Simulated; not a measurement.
# CePbSe3 (model cell, started as cubic perovskite with Ce in the octahedra): following an unstable mode

Aim: this structure of CePbSe3 (model cell, started as cubic perovskite with Ce in the octahedra) is to be tested for unstable modes, and one is followed downhill.

Method: DFT PBE, scalar-relativistic, plane waves, PAW; PAW set soft_1.

This is a report of a sequence of runs, with most program output left out.

The structure was built from a prototype and need not be the compound's stable phase.

## (1) Set-up

It takes space group Pm-3m (No. 221, cubic). The conventional cell has a = 5.512 Å, b = 5.512 Å, c = 5.512 Å, α = 90.00°, β = 90.00°, γ = 90.00°. Nearest to Pb lie 12 Se at 3.90 Å. Nearest to Ce lie 6 Se at 2.76 Å. Nearest to Se lie 2 Ce at 2.76 Å. Farther neighbours and most contacts between anions are not listed.

## (2) The dispersion

The cell comes from relaxations at this level that are not shown. Stability and thermal properties need the whole zone. Linear response on a 2×2×2 q mesh gives force constants as far as a supercell of that size would.

input.yaml reads:

```yaml
crystal:
  lattice:
    - [5.5117992162, 0.0, 0.0]
    - [0.0, 5.5117992162, 0.0]
    - [0.0, 0.0, 5.5117992162]
  atoms:
    - { symbol: Pb, position: [0.0, 0.0, 0.0] }
    - { symbol: Ce, position: [0.5, 0.5, 0.5] }
    - { symbol: Se, position: [0.5, 0.5, 0.0] }
    - { symbol: Se, position: [0.5, 0.0, 0.5] }
    - { symbol: Se, position: [0.0, 0.5, 0.5] }
kpoints:
  mp_grid: { grid: [6, 6, 6] }
hamiltonian:
  xc: pbe
  pseudopotentials: { kind: paw, paw: { folder: soft_1 } }
scf:
  occupations: { method: gaussian, width: 0.01 }
output:
  eigenvalues: true
phonons:
  method: dfpt
  qmesh: [2, 2, 2]
  temperatures: { t_max: 1000, t_step: 50 }
  qpath:
    path:
      - [[0.0, 0.0, 0.0], [0.0, 0.5, 0.0], [0.5, 0.5, 0.0], [0.0, 0.0, 0.0], [0.5, 0.5, 0.5], [0.0, 0.5, 0.0]]
      - [[0.5, 0.5, 0.5], [0.5, 0.5, 0.0]]
    npoints: 10
```

The run is started by

```sh
$ dft run input.yaml --threads 4 --pin off --max-ram 16384MiB --backend cpu --events-out ev --progress --plain --runs-dir out
```

It took 5.2 min on 4 threads of Arm Neoverse V2, shared host; peak memory 1.7 GiB; 20 min of CPU time.

Numbers from this step:

| Property | Result |
| --- | --- |
| gap on the k-mesh | 0.2067 eV |
| volume per atom | 33.49 Å³ |
| sum-rule residual before enforcement | 9.82e-5 eV/Å² |
| lowest frequency on the path | -101.2 cm⁻¹ |
| point group | m-3m |
| highest frequency on the path or at a solved wavevector | 250.6 cm⁻¹ |
| highest optical mode at the zone centre (no LO-TO term) | 216.2 cm⁻¹ |
| lowest optical zone-centre mode | -82.37 cm⁻¹ |
| lowest mode on the q mesh (acoustic modes at Γ apart) | -101.2 cm⁻¹ |

Frequencies (cm⁻¹) solved at each irreducible wavevector; negative means imaginary. Frequencies by wavevector, by row:

| q in reciprocal lattice units | star | mode 1 | mode 2 | mode 3 | mode 4 | mode 13 | mode 14 | mode 15 |
| --- | --- | --- | --- | --- | --- | --- | --- | --- |
| 0 0 0 | 1 | -82.4 | -82.4 | -82.4 | -77.2 | 216.2 | 216.2 | 216.2 |
| 0 0 -0.5 | 3 | -74 | -74 | -72.3 | -64.2 | 217.3 | 217.3 | 228.1 |
| 0 -0.5 -0.5 | 3 | -101.2 | -80.3 | -80.3 | -47.9 | 190.7 | 218.4 | 237.5 |
| -0.5 -0.5 -0.5 | 1 | -99.5 | -99.5 | -99.5 | -71.8 | 187.3 | 187.3 | 244 |

Interpolated from a 2×2×2 q mesh, with the LO-TO term (at Γ the limit along the path; where Γ stands inside the path, tables give the limit on arrival). Phonon branches along the path, in cm⁻¹:

| point | branch 1 | branch 2 | branch 3 | branch 4 | branch 12 | branch 13 | branch 14 | branch 15 |
| --- | --- | --- | --- | --- | --- | --- | --- | --- |
| Γ | -82 | -82 | -77 | -77 | 51 | 216 | 216 | 251 |
| halfway | -79 | -79 | -75 | -70 | 104 | 217 | 217 | 243 |
| X | -74 | -74 | -72 | -64 | 152 | 217 | 217 | 228 |
| halfway | -91 | -76 | -73 | -66 | 154 | 202 | 218 | 238 |
| M | -101 | -80 | -80 | -48 | 156 | 191 | 218 | 238 |
| halfway | -86 | -78 | -73 | -69 | 108 | 208 | 217 | 245 |
| Γ | -82 | -82 | -77 | -77 | 51 | 216 | 216 | 251 |
| halfway | -86 | -82 | -82 | -67 | 111 | 208 | 208 | 248 |
| R | -99 | -99 | -99 | -72 | 159 | 187 | 187 | 244 |
| halfway | -91 | -88 | -79 | -70 | 156 | 199 | 208 | 244 |
| X | -74 | -74 | -72 | -64 | 152 | 217 | 217 | 228 |
| jump to R | -99 | -99 | -99 | -72 | 159 | 187 | 187 | 244 |
| halfway | -100 | -88 | -88 | -68 | 158 | 189 | 204 | 244 |
| M | -101 | -80 | -80 | -48 | 156 | 191 | 218 | 238 |

Symmetry leaves 4 wavevectors to solve. The lowest mode among them, the acoustic zeros apart, lies at q = (0, -0.5, -0.5) and is imaginary, 101.2i cm⁻¹, so the energy falls along it.

## (3) The mode frozen in, largest atomic shift 0 Å

The mode followed lies at q = (-0.5, -0.5, -0.5) with frequency 99.4i cm⁻¹ and is 3-fold degenerate, one of the unstable modes though not the softest. At small amplitude the distorted cell has space group no. 74 by a symmetry search on the positions. The undistorted cell that holds it gives the zero of energy on the same k mesh.

System of this step: CePbSe3 (model cell, started as cubic perovskite with Ce in the octahedra). It takes space group Pm-3m (No. 221, cubic). Conventional cell: a = 5.512 Å, b = 5.512 Å, c = 5.512 Å, α = 90.00°, β = 90.00°, γ = 90.00°. Nearest to Pb lie 12 Se at 3.90 Å. Ce has 6 Se at 2.76 Å nearest. Se has 2 Ce at 2.76 Å nearest. Farther neighbours and most contacts between anions are not listed.

input.yaml, the sections that differ from step 2:

```yaml
crystal:
  lattice:
    - [5.5117992162, 5.5117992162, 0.0]
    - [5.5117992162, 0.0, 5.5117992162]
    - [5.5117992162, 0.0, -5.5117992162]
  atoms:
    - { symbol: Pb, position: [0.0, 0.0, 0.0] }
    - { symbol: Pb, position: [0.0, 0.5, 0.5] }
    - { symbol: Ce, position: [0.5, 0.25, 0.75] }
    - { symbol: Ce, position: [0.5, 0.75, 0.25] }
    - { symbol: Se, position: [0.5, 0.0, 0.0] }
    - { symbol: Se, position: [0.5, 0.5, 0.5] }
    - { symbol: Se, position: [0.0, 0.5, 0.0] }
    - { symbol: Se, position: [0.0, 0.0, 0.5] }
    - { symbol: Se, position: [0.5, 0.0, 0.5] }
    - { symbol: Se, position: [0.5, 0.5, 0.0] }
output:
  forces: true
  stress: true
  eigenvalues: true
# kpoints, hamiltonian, scf: as in step 2
# phonons: removed
```

The job ended after 12 s (4 threads; peak memory 1.2 GiB).

This step gave:

- pressure: -0.006612 GPa
- energy from the undistorted cell: 0 meV/atom

The run ends at a pressure of -0.01 GPa.

## (4) The mode frozen in, largest atomic shift 0.6 Å

The atoms are moved along the unstable eigenvector, the largest shift by 0.6 Å, with the cell fixed.

input.yaml, the sections that differ from step 3:

```yaml
crystal:
  lattice:
    - [5.5117992162, 5.5117992162, 0.0]
    - [5.5117992162, 0.0, 5.5117992162]
    - [5.5117992162, 0.0, -5.5117992162]
  atoms:
    - { symbol: Pb, position: [0.0, 0.0, 0.0] }
    - { symbol: Pb, position: [0.0, 0.5, 0.5] }
    - { symbol: Ce, position: [0.5, 0.25, 0.75] }
    - { symbol: Ce, position: [0.5, 0.75, 0.25] }
    - { symbol: Se, position: [0.5, -0.0385714404, -0.0385714404] }
    - { symbol: Se, position: [0.5, 0.5385714404, 0.5385714404] }
    - { symbol: Se, position: [0.0, 0.5384021622, 0.0384021622] }
    - { symbol: Se, position: [0.0, -0.0384021622, 0.4615978378] }
    - { symbol: Se, position: [0.4231956756, 0.0769736027, 0.4998307218] }
    - { symbol: Se, position: [0.5768043244, 0.4230263973, 0.0001692782] }
# kpoints, hamiltonian, scf, output: as in step 3
```

The job ended after 40 s (4 threads; peak memory 1.9 GiB; 2.6 min of CPU time).

This step gave:

* pressure: -1.348 GPa
* gap on the k-mesh: 0.5617 eV
* energy from the undistorted cell: -133.7 meV/atom

The energy, extrapolated to zero smearing, is -133.72 meV/atom against the undistorted cell.

The run ends at a pressure of -1.35 GPa, with forces up to 0.75 eV/Å.

## (5) Energy along the mode, all amplitudes (two of the runs are shown above)

An imaginary frequency means negative curvature, so the energy should fall and then rise again as anharmonic terms take over.

Numbers from this step:

```yaml
depth_at_the_lowest_point_sampled: 133.7 meV/atom
largest_atomic_shift_at_that_point: 0.6 Å
```

Table of energy from the parent by largest atomic shift:

| largest atomic shift (Å) | energy from the parent (meV/atom) |
| --- | --- |
| 0.000 | 0 |
| 0.040 | -0.893 |
| 0.080 | -3.51 |
| 0.140 | -10.4 |
| 0.220 | -24.5 |
| 0.320 | -48.3 |
| 0.450 | -86.2 |
| 0.600 | -134 |

Displacement at unit largest shift by atom:

| atom | x (Å) | y (Å) | z (Å) | size |
| --- | --- | --- | --- | --- |
| Pb1 | 0.00 | 0.00 | 0.00 | 0.00 |
| Pb2 | 0.00 | 0.00 | 0.00 | 0.00 |
| Ce3 | 0.00 | 0.00 | 0.00 | 0.00 |
| Ce4 | 0.00 | 0.00 | 0.00 | 0.00 |
| Se5 | -0.71 | 0.00 | 0.00 | 0.71 |
| Se6 | 0.71 | 0.00 | 0.00 | 0.71 |
| Se7 | 0.71 | 0.00 | 0.00 | 0.71 |
| Se8 | -0.71 | 0.00 | 0.00 | 0.71 |
| Se9 | 0.00 | -0.71 | 0.71 | 1.00 |
| Se10 | 0.00 | 0.71 | -0.71 | 1.00 |

The lowest of the steps tried is the last one, at 0.6 Å, 134 meV/atom below the parent; the bottom of the well need not coincide with a step.

## (6) Relaxation from the frozen mode

Starting from the lowest point found, all atoms and the cell are let go, so that strain and other modes of the same symmetry can join in.

input.yaml: that of step 4 with these lines changed.

```diff
@@ -27 +27,10 @@
   eigenvalues: true
+  write_density: true
+  write_potential: true
+  elf: true
+  volumetric_format: npy
+relax:
+  adjacent_minimum: "off"
+  f_tol: 0.002
+  max_steps: 120
+  cell: { stress_tol: 0.03 }
```

It took 6.9 min on 4 threads; peak memory 2 GiB; 27 min of CPU time.

The steps of the relaxation:

| step | energy less that of the first step (eV) | largest force component (eV/Å) | pressure (GPa) | volume (Å³) |
| --- | --- | --- | --- | --- |
| 1 | 0.0000 | 0.5843 | -1.35 | 334.90 |
| 2 | -0.7025 | 0.5597 | -0.98 | 326.43 |
| 3 | -1.3751 | 0.3400 | -0.31 | 317.13 |
| 4 | -1.5588 | 0.1300 | 0.49 | 313.40 |
| 5 | -1.5819 | 0.0196 | 0.14 | 316.62 |
| 6 | -1.5820 | 0.0200 | 0.14 | 316.57 |
| 7 | -1.5840 | 0.0137 | -0.08 | 317.86 |
| 8 | -1.5843 | 0.0029 | 0.02 | 317.42 |
| 9 | -1.5844 | 0.0011 | 0.00 | 317.58 |
| 10* | -1.5833 | 0.0011 | -0.01 | 317.58 |

Relaxation steps marked * repeat the geometry before them on a plane-wave basis chosen anew for their cell, so energy and pressure can jump there.

The run keeps the 4 symmetry operations that it works with, so distortions that break them were not tested.

| cell as run | before | after | change |
| --- | --- | --- | --- |
| a (Å) | 7.795 | 7.629 | -2.1 % |
| b (Å) | 7.795 | 7.629 | -2.1 % |
| c (Å) | 7.795 | 7.629 | -2.1 % |
| α (°) | 90.00 | 91.43 | +1.6 % |
| β (°) | 60.00 | 61.93 | +3.2 % |
| γ (°) | 60.00 | 59.70 | -0.5 % |
| volume (Å³/atom) | 33.49 | 31.76 | -5.2 % |

The atoms that moved most (Å, as changes of fractional coordinates times the final cell):

| atom | dx | dy | dz | length |
| --- | --- | --- | --- | --- |
| Se9 | 0.000 | -0.317 | 0.315 | 0.446 |
| Se10 | 0.000 | 0.317 | -0.315 | 0.446 |
| Pb1 | 0.000 | 0.307 | -0.307 | 0.434 |
| Pb2 | 0.000 | -0.307 | 0.307 | 0.434 |
| Se8 | -0.402 | 0.000 | 0.000 | 0.402 |
| Se7 | 0.402 | 0.000 | 0.000 | 0.402 |
| Se6 | 0.400 | 0.000 | 0.000 | 0.400 |
| Se5 | -0.400 | 0.000 | 0.000 | 0.400 |

Numbers from this step:

```
pressure          : -0.005095 GPa
gap on the k-mesh : 0.6774 eV
volume per atom   : 31.76 Å³
```

Electrostatic potential energy in the bc plane of the conventional cell at fractional x = 0.000, with atoms of Pb and Ce and Se within 0.2 Å of it. With pseudopotentials it is smooth inside the atoms' cores, unlike the true potential.

Ten even steps from '_' (-35 eV) to '@' (11 eV), each cell a mean:
```
____::**%%%%**++++##%%%%==..______::**%%@@@@@@@@@@@@%%==..__
..::==##%%****%%##++##%%**--....::==##@@@@@@@@@@@@@@%%**--..
==++##%%%%++%%@@@@**##%%%%**====++##%%@@@@@@@@@@@@@@@@%%**==
##%%%%@@%%****@@%%++##@@@@%%%%##%%%%@@@@@@@@@@@@@@@@@@@@%%%%
@@@@@@@@@@##++++++**%%@@@@@@@@@@@@@@@@@@@@@@@@@@@@@@@@@@@@@@
@@@@@@@@@@@@%%##%%@@@@@@@@@@@@@@@@@@@@@@@@%%%%%%%%@@@@@@@@@@
@@@@@@@@@@@@@@@@@@@@@@@@@@@@@@@@@@@@@@@@##++--==**%%@@@@@@@@
@@@@@@@@@@@@@@%%@@@@@@@@@@@@@@@@@@@@@@%%==______::**%%@@@@@@
@@@@@@@@@@%%##****%%%%@@@@@@@@@@@@@@@@##..__..____++%%@@@@@@
@@@@@@@@%%**::__..==##@@@@@@@@@@@@@@@@##..__..____==%%@@@@@@
@@@@@@@@##::________++%%@@@@@@@@@@@@@@%%==______..**%%@@@@@@
@@@@@@@@##..__....__==%%@@@@@@@@@@@@@@%%##==::--**%%@@@@@@@@
@@@@@@@@##::________++%%@@@@@@@@@@@@@@@@@@%%%%%%%%@@@@@@@@@@
@@@@@@@@%%**::__..==##@@@@@@@@@@@@@@@@@@@@@@@@@@@@@@@@@@@@@@
@@@@@@@@@@%%##****%%%%@@@@@@@@@@@@@@@@@@@@@@@@@@@@@@@@@@@@@@
@@@@@@@@@@@@@@%%%%@@@@@@@@@@@@@@@@@@@@@@%%##****%%@@@@@@@@@@
%%@@@@@@@@@@@@@@@@@@@@@@@@@@%%%%@@@@@@@@**++##**++%%@@@@@@%%
**##%%@@@@@@@@@@@@@@@@@@%%##****##%%@@%%++##@@@@++##@@%%##**
::--**%%@@@@@@@@@@@@@@%%##==::::--**%%%%++##@@@@++##%%##==::
__..--##@@@@@@@@@@@@@@%%++::____..--##%%##++****++%%%%++::__
____::**%%@@@@%%%%@@@@##==..______::**%%%%##**##%%%%##==..__
```
Columns run along b (10.7 Å; values clipped at the 3rd and 97th percentile), rows up along c (7.6 Å), edges of the conventional cell, whose origin can differ from the input's. Atoms in or near the plane, at fractional coordinates: Pb at (0.25, 0.44), Pb at (0.75, 0.56), Ce at (0.50, 0.00), Ce at (0.00, 0.00), Se at (0.75, 0.14), Se at (0.25, 0.86).

Valence density in the bc plane of the conventional cell at fractional x = 0.000, with atoms of Pb and Ce and Se within 0.2 Å of it. It is the smooth field of the valence electrons, not physical close to the nuclei.

Ten steps, logarithmic in the rise over the least value, from '_' (0 e/Å³) to '@' (45 e/Å³), each cell a mean:
```
----::......::::::......::--------::..________________::----
----::....::==##**::......::------::__________________..::--
::....__..::**@@%%==....__..::::..______________________..::
________..::++%%##--..______________________________________
__________..::----....______________________________________
____________........________________________________________
________________________________________....::::..__________
________________________________________::--====--..________
____________........__________________..--++**++==::________
__________..------::..________________..--++**++==::________
________..::==++++--..__________________::======--..________
________..--++**++==::__________________..::::::..__________
________..::==++++--..______________________....____________
__________..------::..______________________________________
____________......__________________________....____________
________________________________________....::....__________
______________________________________....--++==::..________
....________________________....______..::**@@%%--..______..
::::..____________________::::--::......::**@@%%--......::::
----::..________________..--------::......--====::......----
------..____......____..::----------..__..............::----
```
Columns run along b (10.7 Å), rows up along c (7.6 Å), edges of the conventional cell, whose origin can differ from the input's. Atoms in or near the plane, at fractional coordinates: Pb at (0.25, 0.44), Pb at (0.75, 0.56), Ce at (0.50, 0.00), Ce at (0.00, 0.00), Se at (0.75, 0.14), Se at (0.25, 0.86).

ELF in the bc plane of the conventional cell at fractional x = 0.000, with atoms of Pb and Ce and Se within 0.2 Å of it. It is the smooth field of the valence electrons, not physical close to the nuclei.

Values, 11 rows by 16 columns, each cell a mean:
```
0.66 0.58 0.56 0.70 0.64 0.67 0.48 0.70 0.67 0.58 0.17 0.47 0.51 0.23 0.41 0.72
0.44 0.24 0.70 0.48 0.34 0.75 0.32 0.39 0.43 0.15 0.05 0.06 0.06 0.05 0.10 0.38
0.04 0.15 0.65 0.74 0.73 0.71 0.26 0.03 0.06 0.09 0.09 0.13 0.14 0.10 0.09 0.07
0.03 0.05 0.23 0.40 0.42 0.28 0.08 0.03 0.06 0.09 0.21 0.38 0.39 0.26 0.11 0.07
0.01 0.05 0.25 0.37 0.37 0.29 0.09 0.01 0.02 0.10 0.36 0.20 0.11 0.39 0.16 0.03
0.01 0.11 0.41 0.26 0.18 0.43 0.18 0.02 0.01 0.10 0.39 0.33 0.28 0.43 0.17 0.01
0.03 0.10 0.33 0.25 0.18 0.38 0.14 0.04 0.02 0.04 0.19 0.31 0.32 0.23 0.06 0.02
0.06 0.10 0.17 0.34 0.37 0.21 0.11 0.07 0.04 0.07 0.33 0.53 0.55 0.40 0.12 0.03
0.07 0.08 0.08 0.08 0.09 0.08 0.08 0.07 0.06 0.16 0.69 0.71 0.66 0.74 0.29 0.05
0.59 0.25 0.05 0.11 0.12 0.06 0.15 0.54 0.61 0.32 0.68 0.48 0.34 0.74 0.33 0.55
0.55 0.63 0.24 0.59 0.63 0.33 0.47 0.66 0.54 0.62 0.50 0.73 0.72 0.61 0.50 0.65
```
Columns run along b (10.7 Å), rows up along c (7.6 Å), edges of the conventional cell, whose origin can differ from the input's. Atoms in or near the plane, at fractional coordinates: Pb at (0.25, 0.44), Pb at (0.75, 0.56), Ce at (0.50, 0.00), Ce at (0.00, 0.00), Se at (0.75, 0.14), Se at (0.25, 0.86).

The distorted start has space group C2/m; the relaxation ends in Imma.

## (7) The new phase in its own primitive cell

The relaxed structure is symmetrised, reduced to its primitive cell and relaxed tightly, as its phonons need.

input.yaml reads:

```yaml
crystal:
  lattice:
    - [-3.9254054277, 5.3266301112, 3.7970790784]
    - [3.9254054277, -5.3266301112, 3.7970790784]
    - [3.9254054277, 5.3266301112, -3.7970790784]
  atoms:
    - { symbol: Pb, position: [0.6928246338, 0.4428246338, 0.25] }
    - { symbol: Pb, position: [0.3071753662, 0.5571753662, 0.75] }
    - { symbol: Ce, position: [0.5, 0.0, 0.5] }
    - { symbol: Ce, position: [0.0, 0.0, 0.0] }
    - { symbol: Se, position: [0.3261168298, 0.5, 0.3261168298] }
    - { symbol: Se, position: [0.6738831702, 0.5, 0.6738831702] }
    - { symbol: Se, position: [0.6738831702, 0.0, 0.1738831702] }
    - { symbol: Se, position: [0.3261168298, 0.0, 0.8261168298] }
    - { symbol: Se, position: [0.8857617438, 0.1357617438, 0.75] }
    - { symbol: Se, position: [0.1142382562, 0.8642382562, 0.25] }
kpoints:
  mp_grid: { grid: [4, 4, 4] }
hamiltonian:
  xc: pbe
  pseudopotentials: { kind: paw, paw: { folder: soft_1 } }
scf:
  occupations: { method: fixed }
output:
  forces: true
  stress: true
  eigenvalues: true
relax:
  adjacent_minimum: "off"
  f_tol: 0.001
  max_steps: 60
  cell: { stress_tol: 0.01 }
```

The job ended after 43 s (4 threads; peak memory 1.2 GiB; 2.8 min of CPU time).

Little changed from the start: no atom moved by 0.005 Å and no cell edge by 0.1 %.

Numbers from this step:

```yaml
pressure: 5.75e-4 GPa
gap_on_the_k_mesh: 0.6532 eV
volume_per_atom: 31.75 Å³
direct_gap_on_mesh: 0.7026 eV
```

The largest force component left is 0.74 meV/Å and the pressure is 0.001 GPa, within the tolerances set. The cell now holds 31.75 Å³/atom.

(Part 1 of 2 ends here.)

[Logs are printed without paths, hosts, clocks, repeated set-up lines and the standing remarks that a program may print on its own settings, such as how far it seeks lower states.]

[Hosts, paths, dates, database ids (printed as entryN), source tags and the programs' standing remarks are cut or masked in the printed files.]
